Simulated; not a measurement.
## Ag(111) with 4 layers of random Ag-Nb, 2x2: scattering by chemical disorder

Aim: the residual resistivity of a random alloy, from Ag(111) with 4 layers of random Ag-Nb, 2x2 and longer regions.

Program: an electronic-structure code. Level of theory: plane-wave DFT, PBE, PAW files; ballistic transport by layer matching (Landauer), zero bias; PAW set soft_1. Results are calculated unless marked as measured.

Most raw output is cut from this account.

## (1) The structure

The cell holds 40 atoms: 32 Ag and 8 Nb. Cell: a = 5.779 Å, b = 5.779 Å, c = 23.651 Å, α = 93.5°, β = 86.5°, γ = 120.0°. It derives from Ag. Regions: lead, 24 atoms (24 Ag); scattering region, 16 atoms (8 Nb and 8 Ag). The structure is stacked along c, and the current runs across the ab planes.

## (2) With 4 alloy layers

In 4 layers a share of 0.5 of the sites is given to Nb at random. The layers about the cell's end stay perfect and serve as the lead. Disorder leaves little or no symmetry, which makes such runs dear. Energies from -0.05 to 0.05 eV in steps of 0.05 eV are too few for the program's thermal sum, so it prints no conductance; for a metal the transmission near the Fermi level serves, at a fraction of the cost.

File input.yaml:

```yaml
crystal:
  lattice:
    - [5.7787594586, 0.0, 0.0]
    - [-2.8893797293, 5.0045524935, 0.0]
    - [1.4446898646, -0.8340920822, 23.5916866996]
  atoms:
    - { symbol: Ag, position: [0.9916666667, 0.0083333333, 0.05] }
    - { symbol: Ag, position: [0.9916666667, 0.5083333333, 0.05] }
    - { symbol: Ag, position: [0.4916666667, 0.0083333333, 0.05] }
    - { symbol: Ag, position: [0.4916666667, 0.5083333333, 0.05] }
    - { symbol: Ag, position: [0.1416666667, 0.3583333333, 0.15] }
    - { symbol: Ag, position: [0.1416666667, 0.8583333333, 0.15] }
    - { symbol: Ag, position: [0.6416666667, 0.3583333333, 0.15] }
    - { symbol: Ag, position: [0.6416666667, 0.8583333333, 0.15] }
[... 28 atom lines left out ...]
    - { symbol: Ag, position: [0.8416666667, 0.1583333333, 0.95] }
    - { symbol: Ag, position: [0.8416666667, 0.6583333333, 0.95] }
    - { symbol: Ag, position: [0.3416666667, 0.1583333333, 0.95] }
    - { symbol: Ag, position: [0.3416666667, 0.6583333333, 0.95] }
kpoints:
  mp_grid: { grid: [4, 4, 1] }
hamiltonian:
  xc: pbe
  pseudopotentials: { kind: paw, paw: { folder: soft_1 } }
scf:
  occupations: { method: fermi_dirac, width: 0.1 }
output:
  transmission: { leads: [[0, 4]], kmesh: [8, 8], e_range: [-0.05, 0.05], de: 0.05 }
  write_potential: true
  write_density: true
  volumetric_format: npy
```

The run is started by

```
$ dft run input.yaml --threads 4 --pin off --max-ram 15360MiB --backend cpu --events-out ev --progress --plain --runs-dir out
```

Elapsed: 4.7 min, on 4 threads of Intel Xeon Platinum 8488C (Sapphire Rapids), shared host; peak memory 5.8 GiB.

This step gave:

```yaml
free_energy: -279311.6067 eV
energy_at_zero_smearing: -279311.2143 eV
fermi_energy: 17.74 eV
cell_area: 28.92 Å²
transmission_per_spin_nearest_the_fermi_level: 1.185
open_channels_per_spin_nearest_the_fermi_level: 3.234
step_of_the_lead_s_potential: 26.4 meV
```

Per spin. Transmission, zone mean against energy, zero at the Fermi level:

| energy (eV) | transmission, zone mean |
| --- | --- |
| -0.0500 | 1.17 |
| 0.0000 | 1.19 |
| 0.0500 | 1.15 |

Per spin. The open channels, zone mean, lead by energy, zero at the Fermi level:

| energy (eV) | open channels, zone mean, lead |
| --- | --- |
| -0.0500 | 3.33 |
| 0.0000 | 3.23 |
| 0.0500 | 3.23 |

Transmission over k1 and k2. At 0.0000 eV from the Fermi level.

Values, 8 rows by 8 columns:
```
1.11 1.42 0.91 1.31 1.31 1.16 0.99 0.89
0.74 0.96 1.99 0.74 1.73 0.76 1.09 1.19
0.97 1.19 1.23 1.70 1.96 1.05 1.24 1.05
1.24 1.49 1.49 1.49 1.16 1.49 1.49 1.49
0.97 1.05 1.24 1.05 1.96 1.70 1.23 1.19
0.74 1.19 1.09 0.76 1.73 0.74 1.99 0.96
1.11 0.89 0.99 1.16 1.31 1.31 0.91 1.42
0.59 0.82 0.96 0.98 1.01 0.98 0.96 0.82
```
Columns: k1 (b1) from -0.5 to 0.375; rows upwards: k2 (b2) from -0.5 to 0.375.

Open channels over k1 and k2. At 0.0000 eV from the Fermi level.

Ten even steps from '_' (3.00) to '@' (4.00):
```
__@@____@@______
____@@__@@______
________________
@@@@@@______@@@@
________________
________@@__@@__
________@@____@@
@@______@@______
```
Columns: k1 (b1) from -0.5 to 0.375; rows upwards: k2 (b2) from -0.5 to 0.375.

Over the solved energies the transmission per spin lies between 1.15 and 1.19, out of 3.27 channels of the lead on average (up to 3.33). The log calls the step of a lead's potential too much.

## (3) With 8 alloy layers

In 8 layers a share of 0.5 of the sites is given to Nb at random. A fresh draw is used; the growth of the resistance with length is what counts.

System of this step: Ag(111) with 8 layers of random Ag-Nb, 2x2. The cell holds 56 atoms: 40 Ag and 16 Nb. Its edges and angles: a = 5.779 Å, b = 5.779 Å, c = 33.070 Å, α = 87.5°, β = 92.5°, γ = 120.0°. It derives from Ag. Regions: lead, 24 atoms (24 Ag); scattering region, 32 atoms (16 Ag and 16 Nb). The structure is stacked along c, and the current runs across the ab planes.

File input.yaml:

```yaml
crystal:
  lattice:
    - [5.7787594586, 0.0, 0.0]
    - [-2.8893797293, 5.0045524935, 0.0]
    - [-1.4446898646, 0.8340920822, 33.0283613795]
  atoms:
    - { symbol: Ag, position: [0.005952381, 0.994047619, 0.0357142857] }
    - { symbol: Ag, position: [0.005952381, 0.494047619, 0.0357142857] }
    - { symbol: Ag, position: [0.505952381, 0.994047619, 0.0357142857] }
    - { symbol: Ag, position: [0.505952381, 0.494047619, 0.0357142857] }
    - { symbol: Ag, position: [0.1845238095, 0.3154761905, 0.1071428571] }
    - { symbol: Ag, position: [0.1845238095, 0.8154761905, 0.1071428571] }
    - { symbol: Ag, position: [0.6845238095, 0.3154761905, 0.1071428571] }
    - { symbol: Ag, position: [0.6845238095, 0.8154761905, 0.1071428571] }
[... 44 atom lines left out ...]
    - { symbol: Ag, position: [0.3273809524, 0.1726190476, 0.9642857143] }
    - { symbol: Ag, position: [0.3273809524, 0.6726190476, 0.9642857143] }
    - { symbol: Ag, position: [0.8273809524, 0.1726190476, 0.9642857143] }
    - { symbol: Ag, position: [0.8273809524, 0.6726190476, 0.9642857143] }
kpoints:
  mp_grid: { grid: [4, 4, 1] }
hamiltonian:
  xc: pbe
  pseudopotentials: { kind: paw, paw: { folder: soft_1 } }
scf:
  occupations: { method: fermi_dirac, width: 0.1 }
output:
  transmission: { leads: [[0, 4]], kmesh: [8, 8], e_range: [-0.05, 0.05], de: 0.05 }
  write_potential: true
  write_density: true
  volumetric_format: npy
```

Run time: 7.3 min. Hardware: 4 threads; peak memory 9.4 GiB.

This step gave:

- free energy: -376449.5297 eV
- energy at zero smearing: -376448.8657 eV
- Fermi energy: 17.93 eV
- transmission per spin nearest the Fermi level: 0.8152
- step of the lead's potential: 16.7 meV

Per spin. The transmission, zone mean by energy, zero at the Fermi level:

| energy (eV) | transmission, zone mean |
| --- | --- |
| -0.0500 | 0.814 |
| 0.0000 | 0.815 |
| 0.0500 | 0.780 |

Over the solved energies the transmission per spin lies between 0.780 and 0.815, out of 3.27 channels of the lead on average (up to 3.33).

## (4) With 12 alloy layers

In 12 layers a share of 0.5 of the sites is given to Nb at random. A fresh draw is used; the growth of the resistance with length is what counts.

System of this step: Ag(111) with 12 layers of random Ag-Nb, 2x2. The cell holds 72 atoms: 48 Ag and 24 Nb. Its edges and angles: a = 5.779 Å, b = 5.779 Å, c = 42.465 Å, α = 90.0°, β = 90.0°, γ = 120.0°. It derives from Ag. Regions: lead, 24 atoms (24 Ag); scattering region, 48 atoms (24 Nb and 24 Ag). The structure is stacked along c, and the current runs across the ab planes.

File input.yaml:

```yaml
crystal:
  lattice:
    - [5.7787594586, 0.0, 0.0]
    - [-2.8893797293, 5.0045524935, 0.0]
    - [0.0, 0.0, 42.4650360593]
  atoms:
    - { symbol: Ag, position: [0.0, 0.0, 0.0277777778] }
    - { symbol: Ag, position: [0.0, 0.5, 0.0277777778] }
    - { symbol: Ag, position: [0.5, 0.0, 0.0277777778] }
    - { symbol: Ag, position: [0.5, 0.5, 0.0277777778] }
    - { symbol: Ag, position: [0.1666666667, 0.3333333333, 0.0833333333] }
    - { symbol: Ag, position: [0.1666666667, 0.8333333333, 0.0833333333] }
    - { symbol: Ag, position: [0.6666666667, 0.3333333333, 0.0833333333] }
    - { symbol: Ag, position: [0.6666666667, 0.8333333333, 0.0833333333] }
[... 60 atom lines left out ...]
    - { symbol: Ag, position: [0.3333333333, 0.1666666667, 0.9722222222] }
    - { symbol: Ag, position: [0.3333333333, 0.6666666667, 0.9722222222] }
    - { symbol: Ag, position: [0.8333333333, 0.1666666667, 0.9722222222] }
    - { symbol: Ag, position: [0.8333333333, 0.6666666667, 0.9722222222] }
kpoints:
  mp_grid: { grid: [4, 4, 1] }
hamiltonian:
  xc: pbe
  pseudopotentials: { kind: paw, paw: { folder: soft_1 } }
scf:
  occupations: { method: fermi_dirac, width: 0.1 }
output:
  transmission: { leads: [[0, 4]], kmesh: [8, 8], e_range: [-0.05, 0.05], de: 0.05 }
  write_potential: true
  write_density: true
  volumetric_format: npy
```

It took 11 min on 4 threads; peak memory 7.6 GiB; 41 min of CPU time.

Numbers from this step:

* free energy: -473589.2112 eV
* energy at zero smearing: -473588.3479 eV
* Fermi energy: 18.06 eV
* transmission per spin nearest the Fermi level: 0.5633
* step of the lead's potential: 12.8 meV

Per spin. Transmission, zone mean against energy, zero at the Fermi level:

| energy (eV) | transmission, zone mean |
| --- | --- |
| -0.0500 | 0.689 |
| 0.0000 | 0.563 |
| 0.0500 | 0.595 |

Over the solved energies the transmission per spin lies between 0.563 and 0.689, out of 3.27 channels of the lead on average (up to 3.33).

## (5) Resistance against length

This step: plane-wave DFT, PBE, PAW files; ballistic transport by layer matching (Landauer), zero bias; residual resistivity from the slope of the area resistance, atoms on the host's lattice; PAW set soft_1.

This step gave:

* resistivity: 152.0 µΩ cm
* intercept: 0.6236 fΩ m²
* scatter about the fit: 0.009147 fΩ m²

Resistance, by row:

| run | length (Å) | T | channels N | RA (fΩ m²) |
| --- | --- | --- | --- | --- |
| n4 | 9.437 | 1.169 | 3.266 | 2.051 |
| n8 | 18.87 | 0.8031 | 3.266 | 3.505 |
| n12 | 28.31 | 0.6157 | 3.266 | 4.919 |

Area resistance against length of the alloy:

| length of the alloy (Å) | area resistance (fΩ m²) |
| --- | --- |
| 9.44 | 2.05 |
| 18.87 | 3.50 |
| 28.31 | 4.92 |

The area resistance goes from 2.1 to 4.9 fΩ m² between 9.4 and 28.3 Å, a slope of 152 µΩ cm.

By hand from the end points: (4.919 − 2.051) fΩ m² / (28.31 − 9.44) Å = 152 µΩ cm, since 1 fΩ m² per Å is 1000 µΩ cm.

## (6) Outcome

- resistivity from the slope: 152 µΩ cm
- area resistance over 9.44 Å: 2.05 fΩ m²
- area resistance over 18.9 Å: 3.50 fΩ m²
- area resistance over 28.3 Å: 4.92 fΩ m²

What this shows: The slope gives 152 µΩ cm. The points scatter by 0.0091 fΩ m² about the line, with one random draw a length in a 2x2 cell, so the slope is a rough value. Read with a model of isotropic scattering on a spherical Fermi surface and the lead's 0.87×10¹⁵ S/m², this slope means a mean free path near 5.6 Å (a rough figure, since the alloy's own channel count differs); over these lengths the model's slope is within 3 % of its bulk resistivity, though a free path of a few ångströms strains the picture. The atoms sit on the host's lattice, so scattering by size misfit is left out. With 50 % of Nb, whose own structure is another, this is a hypothetical phase. A lead's potential steps by up to 26 meV from period to period, which the log calls too much, so longer leads could move the result.

[Logs are printed without paths, hosts, clocks, repeated set-up lines and the standing remarks that a program may print on its own settings, such as how far it seeks lower states.]

[Hosts, paths, dates, database ids (printed as entryN), source tags and the programs' standing remarks are cut or masked in the printed files.]
